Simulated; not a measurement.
# 3-layer puckered GeSe (AB) in a perpendicular field, part 3 of 3

Aim: how the 3-layer puckered GeSe (AB) screens a field along its normal, and what the field does to its bands. A positive field points along +c.

Plane-wave DFT, PBE-D3(BJ), built-in PAW.

So far, gap, the smaller of path and mesh (eV): step 3 (atoms held, field 0, start network) 1.08; step 4 (field 0.05 V/Å) 1.07; step 5 (field -0.05 V/Å) 1.07; step 6 (field 0.1 V/Å) 1.05; step 7 (field -0.1 V/Å) 1.05.

## Step 8: Atoms held, field 0.2 V/Å

input.yaml

```yaml
crystal:
  lattice:
    - [4.3330805172, 0.0, 0.0]
    - [0.0, 3.9244644134, 0.0]
    - [0.0, 0.0, 31.607669638]
  atoms:
    - { symbol: Ge, position: [0.0435868862, 0.0, 0.2847410171] }
    - { symbol: Se, position: [0.448260493, 0.5, 0.2857610379] }
    - { symbol: Se, position: [0.9497980652, 0.0, 0.3639108463] }
    - { symbol: Ge, position: [0.5462831879, 0.5, 0.3656535382] }
    - { symbol: Ge, position: [0.0561222172, 0.5, 0.4581171921] }
    - { symbol: Se, position: [0.4559491506, 0.0, 0.4619038642] }
    - { symbol: Se, position: [0.9559491506, 0.5, 0.5380961358] }
    - { symbol: Ge, position: [0.5561222172, 0.0, 0.5418828079] }
    - { symbol: Ge, position: [0.0462831879, 0.0, 0.6343464618] }
    - { symbol: Se, position: [0.4497980652, 0.5, 0.6360891537] }
    - { symbol: Se, position: [0.948260493, 0.0, 0.7142389621] }
    - { symbol: Ge, position: [0.5435868862, 0.5, 0.7152589829] }
kpoints:
  mp_grid: { grid: [10, 12, 1] }
  band_path:
    path:
      - [0, 0, 0]
      - [0.5, 0, 0]
      - [0.5, 0.5, 0]
      - [0, 0, 0]
      - [0, 0.5, 0]
      - [0.5, 0.5, 0]
    npoints: 16
hamiltonian:
  xc: pbe
  dispersion: d3bj
scf:
  occupations: { method: fermi_dirac, width: 0.02585 }
  convergence: { dr2_threshold: 1.0e-10 }
efield:
  axis: 3
  dipole_correction: true
  ramp_position: 0.9652
  ramp_width: 0.0696
  amplitude: 0.2
output:
  write_potential: true
  write_density: true
  volumetric_format: npy
```

Run with:

```
$ dft run input.yaml --threads 4 --pin off --max-ram 16384MiB --backend cpu --events-out ev --progress --plain --runs-dir out
```

Numbers of over 12 decimals in the logs are rounded to 6 here.

What it wrote:

```text
[...]
Crystal: 12 atoms, lattice volume = 537.489 Å³
Basis set: ecut = 420 eV, 10523 PW (Γ)
Bands: 108, of which v1, the nominal top of the filled ones, is band 90 counted from 1 (89 counted from 0)
Symmetry: 2 space group operations
k-points: 42 of 120 (time reversal used)
[...]
k-point 0: bands = [... 86 lower, 0.6093, 1.4664, 1.6550, 1.7661, 3.2026, 4.1501, 4.7238, 4.7984, ... 14 higher]
  k-point 1: bands = [... 86 lower, 0.7316, 1.4707, 1.6658, 1.7652, 3.2056, 4.1700, 4.9384, 5.0153, ... 14 higher]
  k-point 2: bands = [... 86 lower, 0.9339, 1.4435, 1.6361, 1.6990, 3.2382, 4.1955, 4.6983, 4.7947, ... 14 higher]
  k-point 41: bands = [... 86 lower, 0.4949, 0.5018, 0.5801, 0.5938, 5.0019, 5.0428, 5.0520, 5.0793, ... 14 higher]
[key lines of the parts left out:]
SCF converged after 17 iterations
Free energy (F): -58590.721473 eV
Fermi energy:    2.689045 eV
Dipole field:    D = 0.096803 V/Å  (p = 0.287540 e·Å, saw-weighted, corrected)
```

Run time: 3.5 min. Hardware: 4 threads of Intel Xeon Platinum 8259CL at 2.50GHz (Skylake/Cascade Lake), shared host; peak memory 3 GiB.

The dipole is 0.288 e·Å, and the gap 1.001 eV.

## Step 9: Atoms held, field -0.2 V/Å

Changes to input.yaml since step 8:

```diff
@@ -40,3 +40,3 @@
   ramp_width: 0.0696
-  amplitude: 0.2
+  amplitude: -0.2
 output:
```

What it wrote:

```text
[...]
Crystal: 12 atoms, lattice volume = 537.489 Å³
Basis set: ecut = 420 eV, 10523 PW (Γ)
Bands: 108, of which v1, the nominal top of the filled ones, is band 90 counted from 1 (89 counted from 0)
Symmetry: 2 space group operations
k-points: 42 of 120 (time reversal used)
[...]
k-point 0: bands = [... 86 lower, 0.6093, 1.4664, 1.6550, 1.7661, 3.2026, 4.1501, 4.7238, 4.7984, ... 14 higher]
  k-point 1: bands = [... 86 lower, 0.7316, 1.4707, 1.6658, 1.7652, 3.2056, 4.1700, 4.9384, 5.0153, ... 14 higher]
  k-point 2: bands = [... 86 lower, 0.9339, 1.4435, 1.6361, 1.6990, 3.2382, 4.1956, 4.6983, 4.7947, ... 14 higher]
  k-point 41: bands = [... 86 lower, 0.4949, 0.5018, 0.5801, 0.5938, 5.0019, 5.0428, 5.0520, 5.0793, ... 14 higher]
[key lines of the parts left out:]
SCF converged after 17 iterations
Free energy (F): -58590.721473 eV
Fermi energy:    2.689047 eV
Dipole field:    D = -0.096803 V/Å  (p = -0.287539 e·Å, saw-weighted, corrected)
```

Wall time 3.5 min (4 threads); peak memory 3 GiB; 14 min of CPU time.

The dipole is -0.288 e·Å, and the gap 1.001 eV.

## Step 10: Atoms held, field 0.3 V/Å

Changes to input.yaml since step 9:

```diff
@@ -38,5 +38,5 @@
   dipole_correction: true
-  ramp_position: 0.9652
-  ramp_width: 0.0696
-  amplitude: -0.2
+  ramp_position: 0.9629
+  ramp_width: 0.0741
+  amplitude: 0.3
 output:
```

What it wrote:

```text
[...]
Crystal: 12 atoms, lattice volume = 537.489 Å³
Basis set: ecut = 420 eV, 10523 PW (Γ)
Bands: 108, of which v1, the nominal top of the filled ones, is band 90 counted from 1 (89 counted from 0)
Symmetry: 2 space group operations
k-points: 42 of 120 (time reversal used)
[...]
k-point 0: bands = [... 86 lower, 0.6321, 1.4375, 1.6481, 1.7972, 3.1890, 4.1430, 4.6911, 4.8011, ... 14 higher]
  k-point 1: bands = [... 86 lower, 0.7571, 1.4416, 1.6611, 1.7952, 3.1923, 4.1634, 4.9094, 5.0153, ... 14 higher]
  k-point 2: bands = [... 86 lower, 0.9602, 1.4127, 1.6354, 1.7290, 3.2258, 4.1892, 4.6733, 4.7946, ... 14 higher]
  k-point 41: bands = [... 86 lower, 0.4934, 0.5000, 0.6116, 0.6273, 4.9670, 5.0354, 5.0377, 5.0784, ... 14 higher]
[key lines of the parts left out:]
SCF converged after 17 iterations
Free energy (F): -58590.757420 eV
Fermi energy:    2.699247 eV
Dipole field:    D = 0.145240 V/Å  (p = 0.431414 e·Å, saw-weighted, corrected)
```

It took 3.6 min on 4 threads; peak memory 3 GiB; 14 min of CPU time.

The dipole is 0.431 e·Å, and the gap 0.938 eV.

## Step 11: Atoms held, field -0.3 V/Å

Changes to input.yaml since step 10:

```diff
@@ -40,3 +40,3 @@
   ramp_width: 0.0741
-  amplitude: 0.3
+  amplitude: -0.3
 output:
```

What it wrote:

```text
[...]
Crystal: 12 atoms, lattice volume = 537.489 Å³
Basis set: ecut = 420 eV, 10523 PW (Γ)
Bands: 108, of which v1, the nominal top of the filled ones, is band 90 counted from 1 (89 counted from 0)
Symmetry: 2 space group operations
k-points: 42 of 120 (time reversal used)
[...]
k-point 0: bands = [... 86 lower, 0.6316, 1.4370, 1.6477, 1.7967, 3.1885, 4.1426, 4.6907, 4.8006, ... 14 higher]
  k-point 1: bands = [... 86 lower, 0.7566, 1.4411, 1.6606, 1.7947, 3.1918, 4.1629, 4.9089, 5.0148, ... 14 higher]
  k-point 2: bands = [... 86 lower, 0.9597, 1.4123, 1.6349, 1.7285, 3.2253, 4.1887, 4.6728, 4.7941, ... 14 higher]
  k-point 41: bands = [... 86 lower, 0.4929, 0.4995, 0.6111, 0.6268, 4.9665, 5.0349, 5.0372, 5.0779, ... 14 higher]
[key lines of the parts left out:]
SCF converged after 17 iterations
Free energy (F): -58590.757420 eV
Fermi energy:    2.698760 eV
Dipole field:    D = -0.145239 V/Å  (p = -0.431412 e·Å, saw-weighted, corrected)
```

Elapsed: 3.4 min, on 4 threads; peak memory 3.1 GiB.

The dipole is -0.431 e·Å, and the gap 0.938 eV.

## Step 12: Single point, field 0.4 V/Å

Changes to input.yaml since step 11:

```diff
@@ -38,5 +38,5 @@
   dipole_correction: true
-  ramp_position: 0.9629
-  ramp_width: 0.0741
-  amplitude: -0.3
+  ramp_position: 0.9336
+  ramp_width: 0.1329
+  amplitude: 0.4
 output:
```

What it wrote:

```text
[...]
Crystal: 12 atoms, lattice volume = 537.489 Å³
Basis set: ecut = 420 eV, 10523 PW (Γ)
Bands: 108, of which v1, the nominal top of the filled ones, is band 90 counted from 1 (89 counted from 0)
Symmetry: 2 space group operations
k-points: 42 of 120 (time reversal used)
[...]
k-point 0: bands = [... 86 lower, 0.6584, 1.4018, 1.6414, 1.8302, 3.1687, 4.1300, 4.6542, 4.7993, ... 14 higher]
  k-point 1: bands = [... 86 lower, 0.7859, 1.4059, 1.6560, 1.8275, 3.1726, 4.1512, 4.8753, 5.0053, ... 14 higher]
  k-point 2: bands = [... 86 lower, 0.9888, 1.3769, 1.6338, 1.7615, 3.2073, 4.1783, 4.6426, 4.7904, ... 14 higher]
  k-point 41: bands = [... 86 lower, 0.4906, 0.4967, 0.6457, 0.6628, 4.9283, 5.0075, 5.0261, 5.0770, ... 14 higher]
[key lines of the parts left out:]
SCF converged after 16 iterations
Free energy (F): -58590.807759 eV
Fermi energy:    2.703850 eV
Dipole field:    D = 0.193709 V/Å  (p = 0.575383 e·Å, saw-weighted, corrected)
```

Run time: 3 min. Hardware: 4 threads; peak memory 3 GiB.

The dipole is 0.575 e·Å, and the gap 0.858 eV.

## Step 13: Single point, field -0.4 V/Å

Changes to input.yaml since step 12:

```diff
@@ -40,3 +40,3 @@
   ramp_width: 0.1329
-  amplitude: 0.4
+  amplitude: -0.4
 output:
```

What it wrote:

```text
[...]
Crystal: 12 atoms, lattice volume = 537.489 Å³
Basis set: ecut = 420 eV, 10523 PW (Γ)
Bands: 108, of which v1, the nominal top of the filled ones, is band 90 counted from 1 (89 counted from 0)
Symmetry: 2 space group operations
k-points: 42 of 120 (time reversal used)
[...]
k-point 0: bands = [... 86 lower, 0.6591, 1.4024, 1.6421, 1.8309, 3.1693, 4.1307, 4.6549, 4.7999, ... 14 higher]
  k-point 1: bands = [... 86 lower, 0.7865, 1.4066, 1.6567, 1.8282, 3.1732, 4.1519, 4.8759, 5.0060, ... 14 higher]
  k-point 2: bands = [... 86 lower, 0.9895, 1.3775, 1.6345, 1.7621, 3.2080, 4.1789, 4.6433, 4.7911, ... 14 higher]
  k-point 41: bands = [... 86 lower, 0.4912, 0.4974, 0.6463, 0.6635, 4.9290, 5.0081, 5.0268, 5.0776, ... 14 higher]
[key lines of the parts left out:]
SCF converged after 16 iterations
Free energy (F): -58590.807759 eV
Fermi energy:    2.704504 eV
Dipole field:    D = -0.193708 V/Å  (p = -0.575382 e·Å, saw-weighted, corrected)
```

Run time: 3 min. Hardware: 4 threads; peak memory 3 GiB; 12 min of CPU time.

The dipole is -0.575 e·Å, and the gap 0.858 eV.

## Step 14: Response, atoms held

This step: plane-wave DFT, PBE-D3(BJ), built-in PAW; response to a field along the normal, atoms held.

The dipoles give the slope, and the difference of two potentials shows where the field is screened.

Numbers from this step:

| Quantity | Value |
| --- | --- |
| equivalent conductor thickness p/(ε₀AE) | 15.30 Å |
| distance between the outer atoms | 13.61 Å |

Table of dipole of the cell by applied field:

| applied field (V/Å) | dipole of the cell (e·Å) |
| --- | --- |
| -0.400 | -0.575 |
| -0.300 | -0.431 |
| -0.200 | -0.288 |
| -0.100 | -0.144 |
| -0.050 | -0.0719 |
| 0.000 | 0 |
| 0.050 | 0.0719 |
| 0.100 | 0.144 |
| 0.200 | 0.288 |
| 0.300 | 0.431 |
| 0.400 | 0.575 |

Local field over the applied field, running mean. From the potentials at -0.05 and 0.05 V/Å; running mean over 2.8 Å. The local field over applied field by z:

z (Å), local field over applied field and a bar:
```
      4.5      0.998 ##############################
      5.0      0.993 ##############################
      5.5      0.980 #############################
      6.0      0.947 ############################
      6.5      0.869 ##########################
      7.0      0.732 ######################
      7.5      0.561 ################
      8.0      0.397 ###########
      8.5      0.247 #######
      9.0      0.120 ###
      9.5      0.050 
     10.0      0.039 
     10.5      0.038 
     11.0      0.037 
     11.5      0.067 #
     12.0      0.108 ##
     12.5      0.122 ###
     13.0      0.118 ###
     13.5      0.122 ###
     14.0      0.112 ##
     14.5      0.073 #
     15.0      0.041 
     15.5      0.037 
     16.0      0.038 
     16.5      0.038 
     17.0      0.064 #
     17.5      0.105 ##
     18.0      0.123 ###
     18.5      0.119 ###
     19.0      0.121 ###
     19.5      0.114 ##
     20.0      0.076 #
     20.5      0.040 
     21.0      0.036 
     21.5      0.040 
     22.0      0.044 
     22.5      0.099 ##
     23.0      0.217 ######
     23.5      0.364 ##########
     24.0      0.524 ###############
     24.5      0.696 #####################
     25.0      0.845 #########################
     25.5      0.935 ############################
     26.0      0.975 #############################
     26.5      0.991 ##############################
     27.0      0.997 ##############################
```

Electrons, planar mean, per unit field. The induced electron density by z:

z (Å), induced electron density (e/Å³ per V/Å) and a bar from the least value:
```
      4.5    0.00001 ###############
      5.0    0.00002 ###############
      5.5    0.00007 ###############
      6.0    0.00021 ###############
      6.5    0.00057 #################
      7.0    0.00144 ####################
      7.5    0.00306 ##########################
      8.0    0.00415 ##############################
      8.5    0.00144 ####################
      9.0   -0.00058 ############
      9.5    0.00017 ###############
     10.0    0.00038 ################
     10.5   -0.00042 #############
     11.0   -0.00006 ##############
     11.5    0.00060 #################
     12.0   -0.00078 ############
     12.5   -0.00192 #######
     13.0   -0.00013 ##############
     13.5    0.00177 #####################
     14.0    0.00104 ##################
     14.5   -0.00048 #############
     15.0   -0.00010 ##############
     15.5    0.00043 ################
     16.0   -0.00029 ##############
     16.5   -0.00018 ##############
     17.0    0.00059 #################
     17.5   -0.00057 ############
     18.0   -0.00196 #######
     18.5   -0.00035 #############
     19.0    0.00170 #####################
     19.5    0.00128 ###################
     20.0   -0.00049 #############
     20.5   -0.00025 ##############
     21.0    0.00051 #################
     21.5   -0.00020 ##############
     22.0   -0.00041 #############
     22.5    0.00060 #################
     23.0   -0.00065 ############
     23.5   -0.00393 
     24.0   -0.00345 ##
     24.5   -0.00173 ########
     25.0   -0.00070 ############
     25.5   -0.00026 ##############
     26.0   -0.00009 ##############
     26.5   -0.00003 ##############
     27.0   -0.00001 ###############
```

The smaller of the gaps on the path and on the k-mesh, counted as 0 under 0.03 eV. Table of gap by applied field:

| applied field (V/Å) | gap (eV) |
| --- | --- |
| -0.400 | 0.858 |
| -0.300 | 0.938 |
| -0.200 | 1.00 |
| -0.100 | 1.05 |
| -0.050 | 1.07 |
| 0.000 | 1.08 |
| 0.050 | 1.07 |
| 0.100 | 1.05 |
| 0.200 | 1.00 |
| 0.300 | 0.938 |
| 0.400 | 0.858 |

By hand: between -0.05 and 0.05 V/Å the dipole changes by 0.1438 e·Å, a slope of 1.438 e·Å²/V. A perfect conductor of thickness t has p = ε₀AEt, so t = 180.95 × 1.438 / 17.005 = 15.30 Å (e/ε₀ = 180.95 V·Å, A in Å²).

The induced dipole is that of a conductor 15.30 Å thick.

## Step 15: Summary of results

- gap without field: 1.08 eV
- ionisation energy, upper face: 4.64 eV
- electron affinity, upper face: 3.56 eV
- equivalent conductor thickness, atoms held: 15.3 Å

The induced dipole equals that of a perfect conductor 15.30 Å thick, while the outer atoms lie 13.61 Å apart; an out-of-plane ε follows only once a thickness t is chosen, by 1 − 1/ε = 15.30 Å / t. The gap goes from 1.08 eV to 0.86 eV at -0.4 V/Å. With the field reversed the gap is 0.86 eV at 0.4 V/Å. Semilocal functionals give gaps that are too small, and excitons are not included. Spin-orbit coupling is left out.

[Logs are printed without paths, hosts, clocks, repeated set-up lines and the standing remarks that a program may print on its own settings, such as how far it seeks lower states.]

[Hosts, paths, dates, database ids (printed as entryN), source tags and the programs' standing remarks are cut or masked in the printed files.]

[Maps of the electrostatic potential energy from the program leave out the sawtooth potential of an applied field or a dipole correction, so their vacuum need not be flat; planar profiles and work functions include it.]
